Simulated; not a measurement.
## Simulated STM of Pd(110) with every third atom of each close-packed row removed

Aim: Tersoff-Hamann images and vacuum spectra of Pd(110) with every third atom of each close-packed row removed.

Main program and level: unnamed code; plane-wave DFT, PBE, built-in PAW, in the first sound run; inputs show where later runs differ.

Report form: the programs' logs are mostly left out.

## (1) Starting point

The cell holds 14 atoms: 14 Pd. Its edges and angles: a = 3.890 Å, b = 8.252 Å, c = 22.501 Å, α = 90.0°, β = 90.0°, γ = 90.0°. Vacuum lies along c.

## (2) Relaxation

The structure is relaxed first, because levels and dipoles at a surface follow the positions of the outer atoms.

input.yaml

```yaml
crystal:
  lattice:
    - [3.89, 0.0, 0.0]
    - [0.0, 8.2519361364, 0.0]
    - [0.0, 0.0, 22.5012907576]
  atoms:
    - { symbol: Pd, position: [0.0, 0.0, 0.377756107] }
    - { symbol: Pd, position: [0.0, 0.33333333, 0.377756107] }
    - { symbol: Pd, position: [0.0, 0.66666667, 0.377756107] }
    - { symbol: Pd, position: [0.5, 0.16666667, 0.4388780535] }
    - { symbol: Pd, position: [0.5, 0.5, 0.4388780535] }
    - { symbol: Pd, position: [0.5, 0.83333333, 0.4388780535] }
    - { symbol: Pd, position: [0.0, 0.0, 0.5] }
    - { symbol: Pd, position: [0.0, 0.33333333, 0.5] }
    - { symbol: Pd, position: [0.0, 0.66666667, 0.5] }
    - { symbol: Pd, position: [0.5, 0.16666667, 0.5611219465] }
    - { symbol: Pd, position: [0.5, 0.5, 0.5611219465] }
    - { symbol: Pd, position: [0.5, 0.83333333, 0.5611219465] }
    - { symbol: Pd, position: [0.0, 0.0, 0.622243893] }
    - { symbol: Pd, position: [0.0, 0.33333333, 0.622243893] }
kpoints:
  mp_grid: { grid: [7, 4, 1] }
hamiltonian:
  xc: pbe
scf:
  occupations: { method: fermi_dirac, width: 0.1 }
  convergence: { dr2_threshold: 1.0e-08 }
efield:
  axis: 3
  dipole_correction: true
  ramp_position: 0.97
  ramp_width: 0.06
relax:
  f_tol: 0.015
  max_steps: 90
  constraints: [{ sites: [0, 1, 2, 3, 4, 5] }]
output:
  write_potential: true
  write_density: true
  volumetric_format: npy
```

Started as:

```sh
dft run input.yaml --threads 4 --pin off --max-ram 6144MiB --backend cpu --events-out ev --progress --plain --runs-dir out
```

It took 2.4 min on 4 threads of Arm Neoverse V1, shared host; peak memory 2.5 GiB; 9.3 min of CPU time.

Step by step:

```csv
step,energy less that of the first step (eV),largest force component (eV/Å)
1,0.0000,0.6334
2,-0.1360,0.1554
3,-0.1412,0.0124
```

Forces are held to the 4 operations that the run works with; a distortion that breaks them can't arise in this run.

The atoms that moved most (Å):

```csv
atom,dx,dy,dz,length
Pd11,0.000,0.036,0.123,0.128
Pd12,0.000,-0.036,0.123,0.128
Pd9,0.000,0.000,0.115,0.115
Pd10,0.000,0.000,0.091,0.091
Pd14,0.000,0.024,-0.032,0.040
Pd13,0.000,-0.024,-0.032,0.040
Pd8,0.000,0.007,0.012,0.014
Pd7,0.000,-0.007,0.012,0.014
```

This step gave:

```yaml
energy_at_zero_smearing: -97613.1816 eV
work_function_upper_face: 4.703 eV
work_function_lower_face: 4.802 eV
dipole_along_the_normal: 0.01760 e·Å
step_between_the_vacuum_levels: -0.09919 eV
```

The relaxation took 3 steps and lowered the energy by 0.14 eV; the largest force on the free atoms ends at 0.012 eV/Å.

The work function of the upper face is 4.70 eV.

## (3) Band densities for the images

This step: plane-wave DFT, PBE, built-in PAW; Tersoff-Hamann images.

In the Tersoff-Hamann model the current follows the density of the states between the Fermi level and the bias, at the tip's place. That density is a faint tail, so the mesh is dense, empty bands are added and converged tightly, and narrow windows give the spectrum.

input.yaml

```yaml
crystal:
  lattice:
    - [3.89, 0.0, 0.0]
    - [0.0, 8.2519361364, 0.0]
    - [0.0, 0.0, 22.5012907576]
  atoms:
    - { symbol: Pd, position: [0.0, 1.7e-09, 0.377756107] }
    - { symbol: Pd, position: [0.0, 0.3333333317, 0.377756107] }
    - { symbol: Pd, position: [0.0, 0.6666666667, 0.377756107] }
    - { symbol: Pd, position: [0.5, 0.1666666667, 0.4388780535] }
    - { symbol: Pd, position: [0.5, 0.5000000017, 0.4388780535] }
    - { symbol: Pd, position: [0.5, 0.8333333317, 0.4388780535] }
    - { symbol: Pd, position: [0.0, -0.0008730467, 0.500528415] }
    - { symbol: Pd, position: [0.0, 0.33420638, 0.500528415] }
    - { symbol: Pd, position: [0.0, 0.6666666667, 0.5051180856] }
    - { symbol: Pd, position: [0.5, 0.1666666667, 0.5651878778] }
    - { symbol: Pd, position: [0.5, 0.5043042635, 0.5665663828] }
    - { symbol: Pd, position: [0.5, 0.8290290698, 0.5665663828] }
    - { symbol: Pd, position: [0.0, -0.0029270375, 0.620811333] }
    - { symbol: Pd, position: [0.0, 0.3362603708, 0.620811333] }
kpoints:
  mp_grid: { grid: [16, 8, 1] }
hamiltonian:
  xc: pbe
scf:
  occupations: { method: fermi_dirac, width: 0.05 }
  convergence: { dr2_threshold: 1.0e-09 }
  n_extra_bands: 28
efield:
  axis: 3
  dipole_correction: true
  ramp_position: 0.97
  ramp_width: 0.06
output:
  band_densities:
    - { e_range: [-0.1, 0] }
    - { e_range: [-0.5, 0] }
    - { e_range: [-1.0, 0] }
    - { e_range: [0, 0.1] }
    - { e_range: [0, 0.5] }
    - { e_range: [0, 1.0] }
    - { e_range: [-2.0, -1.8] }
    - { e_range: [-1.8, -1.6] }
    - { e_range: [-1.6, -1.4] }
    - { e_range: [-1.4, -1.2] }
    - { e_range: [-1.2, -1.0] }
    - { e_range: [-1.0, -0.8] }
    - { e_range: [-0.8, -0.6] }
    - { e_range: [-0.6, -0.4] }
    - { e_range: [-0.4, -0.2] }
    - { e_range: [-0.2, 0.0] }
    - { e_range: [0.0, 0.2] }
    - { e_range: [0.2, 0.4] }
    - { e_range: [0.4, 0.6] }
    - { e_range: [0.6, 0.8] }
    - { e_range: [0.8, 1.0] }
    - { e_range: [1.0, 1.2] }
    - { e_range: [1.2, 1.4] }
    - { e_range: [1.4, 1.6] }
    - { e_range: [1.6, 1.8] }
    - { e_range: [1.8, 2.0] }
  band_residual_tolerance: 0.0001
  dos: { projected: true, e_range: [-5, 4] }
  write_potential: true
  write_density: true
  volumetric_format: npy
```

The job ended after 5.1 min (4 threads; peak memory 5.7 GiB; 20 min of CPU time).

Numbers from this step:

```yaml
energy_at_zero_smearing: -97613.1520 eV
work_function_upper_face: 4.720 eV
work_function_lower_face: 4.821 eV
dipole_along_the_normal: 0.01784 e·Å
decay_constant_at_minus_0p1_v: 1.285 Å⁻¹
decay_constant_at_minus_0p5_v: 1.275 Å⁻¹
decay_constant_at_minus_1_v: 1.269 Å⁻¹
decay_constant_at_plus_0p1_v: 1.272 Å⁻¹
decay_constant_at_plus_0p5_v: 1.157 Å⁻¹
decay_constant_at_plus_1_v: 1.044 Å⁻¹
step_between_the_vacuum_levels: -0.1006 eV
```

Tip height over the top atom over a1 and a2. Constant current at the density 7.712e-07 e/Å^3, sample bias +0.1 V.

Ten even steps from '0' (3.43 Å) to '9' (4.20 Å), each cell a mean:
```
999999988887777778888999999
999998888777777777788889999
888887777666666666677778888
666666655554444445555666666
555544443333333333334444555
333222221111111111112222233
111111000000000000000011111
111111100000000000000111111
333322222111111111122222333
555544444333333333344444555
776666655554444445555666667
888888777666666666677788888
999998888777777777788889999
999999988887777778888999999
999999998888877888889999999
999999988888888888888999999
999988888888777788888888999
888888888887777778888888888
888888888887777778888888888
999998888888777788888889999
999999988888888888888999999
999999998888877888889999999
```
Columns: a1 from 0 to 0.963; rows upwards: a2 from 0 to 0.967.

Tip height over the top atom over a1 and a2. Constant current at the density 5.064e-06 e/Å^3, sample bias +0.5 V.

Values in Å, 12 rows by 16 columns, each cell a mean:
```
4.12 4.11 4.10 4.09 4.07 4.05 4.03 4.01 4.01 4.02 4.03 4.05 4.07 4.09 4.11 4.12
3.96 3.96 3.94 3.92 3.90 3.88 3.86 3.85 3.84 3.85 3.87 3.89 3.91 3.93 3.95 3.96
3.69 3.68 3.67 3.65 3.63 3.60 3.58 3.57 3.56 3.57 3.59 3.61 3.64 3.66 3.68 3.69
3.45 3.44 3.43 3.40 3.38 3.36 3.33 3.32 3.32 3.32 3.34 3.36 3.39 3.41 3.43 3.44
3.53 3.52 3.51 3.49 3.46 3.44 3.41 3.40 3.40 3.41 3.42 3.45 3.47 3.50 3.51 3.53
3.80 3.80 3.79 3.77 3.74 3.72 3.70 3.68 3.68 3.69 3.71 3.73 3.75 3.78 3.79 3.80
4.04 4.03 4.02 4.00 3.98 3.96 3.94 3.93 3.92 3.93 3.95 3.97 3.99 4.01 4.03 4.04
4.16 4.16 4.14 4.13 4.11 4.09 4.07 4.06 4.06 4.06 4.08 4.10 4.12 4.14 4.15 4.16
4.21 4.21 4.20 4.18 4.17 4.15 4.14 4.13 4.13 4.13 4.14 4.16 4.17 4.19 4.20 4.21
4.22 4.22 4.21 4.20 4.18 4.17 4.15 4.15 4.14 4.15 4.16 4.17 4.19 4.20 4.21 4.22
4.22 4.21 4.21 4.19 4.18 4.16 4.15 4.14 4.14 4.14 4.16 4.17 4.18 4.20 4.21 4.22
4.20 4.19 4.19 4.17 4.15 4.14 4.12 4.11 4.11 4.11 4.13 4.14 4.16 4.18 4.19 4.20
```
Columns: a1 from 0 to 0.963; rows upwards: a2 from 0 to 0.967.

Tip height over the top atom over a1 and a2. Constant current at the density 2.811e-04 e/Å^3, sample bias -0.5 V.

Ten even steps from '0' (1.62 Å) to '9' (2.85 Å), each cell a mean:
```
999999888776666667788899999
999988877766555566777888999
888877766655444455666777888
666665554443333334445556666
444443333222222222233334444
222111111100000000111111122
000000000000000000000000000
000000000000000000000000000
222221111111000011111112222
444444333222222222233344444
666665554443333334445556666
888877776655444455667777888
999988877766555566777888999
999999888776666667788899999
999999888776666667788899999
999999887766655666778899999
999888877665555556677888899
888887776655544555667778888
888887776655544555667778888
999888877665555556677888899
999999887776655667778899999
999999988776666667788999999
```
Columns: a1 from 0 to 0.963; rows upwards: a2 from 0 to 0.967.

Tip height over the top atom over a1 and a2. Constant current at the density 1.270e-05 e/Å^3, sample bias -1 V.

Ten even steps from '0' (3.52 Å) to '9' (4.21 Å), each cell a mean:
```
999988887777666677778888999
888888777666666666677788888
777776666555555555566667777
555555544444333344444555555
444433333222222222233333444
222221111111000011111112222
110000000000000000000000001
111000000000000000000000011
222222111111111111111122222
444433333322222222333333444
555555554444433444445555555
777777666655555555666677777
888888777766666666777788888
999998887777766777778889999
999999888877777777888899999
999999988877777777888999999
999999988877777777888999999
999999988877777777888999999
999999988877777777888999999
999999988877777777888999999
999999988877777777888999999
999999888877777777888899999
```
Columns: a1 from 0 to 0.963; rows upwards: a2 from 0 to 0.967.

Density over a1 and a2. Constant height 4 Å over the top atom, sample bias +0.5 V.

Ten even steps from '_' (1.32 × 1e-6 e/Å³) to '@' (8.55 × 1e-6 e/Å³), each cell a mean:
```
%%%%%%########**********++++++++**********########%%%%
************++++++++++============++++++++++**********
++++==============--------------------==============++
----------::::::::::::::::::::::::::::::::::::--------
......................................................
______________________________________________________
______________________________________________________
______________________________________________________
______________________________________________________
......................................................
----------::::::::::::::::::::::::::::::::::::--------
++++++++============----------------============++++++
**************++++++++============++++++++************
%%%%%%%%########**********++++**********########%%%%%%
@@@@@@@@%%%%%%%%########********########%%%%%%%%@@@@@@
@@@@@@@@@@@@%%%%%%%%################%%%%%%%%@@@@@@@@@@
@@@@@@@@@@@@@@%%%%%%%%############%%%%%%%%@@@@@@@@@@@@
@@@@@@@@@@@@@@%%%%%%%%%%########%%%%%%%%%%@@@@@@@@@@@@
@@@@@@@@@@@@@@%%%%%%%%%%########%%%%%%%%%%@@@@@@@@@@@@
@@@@@@@@@@@@@@%%%%%%%%############%%%%%%%%@@@@@@@@@@@@
@@@@@@@@@@@@%%%%%%%%################%%%%%%%%@@@@@@@@@@
@@@@@@@@%%%%%%%%########********########%%%%%%%%@@@@@@
```
Columns: a1 from 0 to 0.963; rows upwards: a2 from 0 to 0.967.

Table of local density of states 4 A over the top atom by energy, zero at the Fermi level; values in e/(Å³ eV):

```csv
energy (eV),mean over the cell,over Pd (atom 13)
-1.90,2.4e-6,3.7e-6
-1.70,3.0e-6,3.9e-6
-1.50,3.4e-6,5.7e-6
-1.30,4.3e-6,6.7e-6
-1.10,6.9e-6,1.0e-5
-0.90,1.0e-5,1.6e-5
-0.70,1.7e-5,2.6e-5
-0.50,1.5e-5,2.3e-5
-0.30,1.0e-5,1.7e-5
-0.10,1.2e-5,2.5e-5
-0.05,1.3e-5,2.9e-5
0.05,7.7e-6,1.3e-5
0.10,8.6e-6,1.5e-5
0.30,7.9e-6,1.2e-5
0.50,3.9e-5,5.8e-5
0.70,8.3e-5,1.2e-4
0.90,6.2e-5,9.5e-5
1.10,4.6e-5,6.3e-5
1.30,3.7e-5,5.2e-5
1.50,4.7e-5,6.7e-5
1.70,3.6e-5,4.5e-5
1.90,4.8e-5,7.3e-5
```

States from 0 to 0.5 eV. The planar mean of the window's density by height over the top atom:

```csv
height over the top atom (Å),planar mean of the window's density (e/Å³)
1.50,0.00144
1.75,8.4e-4
2.00,4.8e-4
2.25,2.8e-4
2.50,1.6e-4
2.75,8.9e-5
3.00,5.1e-5
3.25,2.9e-5
3.50,1.6e-5
3.75,9.0e-6
4.00,5.1e-6
4.25,2.8e-6
4.50,1.6e-6
4.75,8.9e-7
5.00,5.0e-7
5.25,2.8e-7
5.50,1.6e-7
5.75,8.9e-8
6.00,5.1e-8
6.25,2.9e-8
6.50,1.6e-8
6.75,9.5e-9
7.00,5.6e-9
```

Projected DOS per atom over height of the atomic layer and energy from the Fermi level. Layers: Pd3 Pd3 Pd3 Pd3 Pd2 from below.

Ten even steps from '0' (0.01 states/eV) to '9' (3.34 states/eV), each cell a mean:
```
00000
00000
00000
00000
00000
00000
00000
00000
00000
55544
97579
85478
75558
83547
75567
66666
56466
57465
25552
25741
15841
01110
```
Columns: height of the atomic layer (Å) from 8.5 to 14.0 (not evenly spaced); rows upwards: energy from the Fermi level (eV) from -4.97 to 3.92.

Band density in the cb plane at fractional x = 0.000, with atoms of Pd within 0.2 Å of it.

Ten steps, logarithmic in the rise over the least value, from '0' (0.00 Å⁻³) to '9' (0.18 Å⁻³), each cell a mean:
```
00000000000135799741478986325898863100000000
00000000000123588520246863113797542100000000
00000000000011344310013431002454321000000000
00000000000001122100001110001222110000000000
00000000000012355310023442100000000000000000
00000000000124688520146875210000000000000000
00000000000135799741157986310000000000000000
00000000000135799741157986310000000000000000
00000000000124698530147875210000000000000000
00000000000012455310024543100000000000000000
00000000000001122100001110000121100000000000
00000000000011233210013331002454221000000000
00000000000123577520236763113686542100000000
00000000000135799741478986215898863100000000
00000000000136899841589998327999863100000000
00000000000135898630368976225799642100000000
00000000000123576410136742002477421000000000
00000000000011233100012320000123210000000000
00000000000011222100012210000122110000000000
00000000000123566310135642002366421000000000
00000000000135798630358975215799642100000000
00000000000136899841589998327999863100000000
```
Columns run along c (16.0 Å, from fractional 0.13 to 0.84 of the cell), rows up along b (8.3 Å). Atoms in or near the plane, at fractional coordinates: Pd at (0.38, 0.00), Pd at (0.38, 0.33), Pd at (0.38, 0.67), Pd at (0.50, 0.00), Pd at (0.50, 0.33), Pd at (0.51, 0.67), Pd at (0.62, 0.00), Pd at (0.62, 0.34).

Band density in the cb plane at fractional x = 0.000, with atoms of Pd within 0.2 Å of it.

Ten steps, logarithmic in the rise over the least value, from '0' (0.0 Å⁻³) to '9' (1.1 Å⁻³), each cell a mean:
```
00000000000136889741378886226898752100000000
00000000000124677530246763114687532000000000
00000000000012333210013331002454321000000000
00000000000011111100001110001122110000000000
00000000000123444310023442100011000000000000
00000000000135787641146775210000000000000000
00000000001247999851268887420000000000000000
00000000001247999951268987420000000000000000
00000000000135788741146875310000000000000000
00000000000123455320024542100000000000000000
00000000000011111100001110000122110000000000
00000000000011233210012321001344321000000000
00000000000124566520146653113677532000000000
00000000000135888741368875225898752100000000
00000000000136899841478986226999853100000000
00000000000135788741267875215788642100000000
00000000000123566420135653102566421000000000
00000000000011222200012221000122110000000000
00000000000011222100012210000122110000000000
00000000000013455420135542102465421000000000
00000000000135788731257875214788642100000000
00000000000136899841378986226999853100000000
```
Columns run along c (16.0 Å, from fractional 0.13 to 0.84 of the cell), rows up along b (8.3 Å). Atoms in or near the plane, at fractional coordinates: Pd at (0.38, 0.00), Pd at (0.38, 0.33), Pd at (0.38, 0.67), Pd at (0.50, 0.00), Pd at (0.50, 0.33), Pd at (0.51, 0.67), Pd at (0.62, 0.00), Pd at (0.62, 0.34).

(Part 1 of 2 ends here.)

[Logs are printed without paths, hosts, clocks, repeated set-up lines and the standing remarks that a program may print on its own settings, such as how far it seeks lower states.]

[Hosts, paths, dates, database ids (printed as entryN), source tags and the programs' standing remarks are cut or masked in the printed files.]
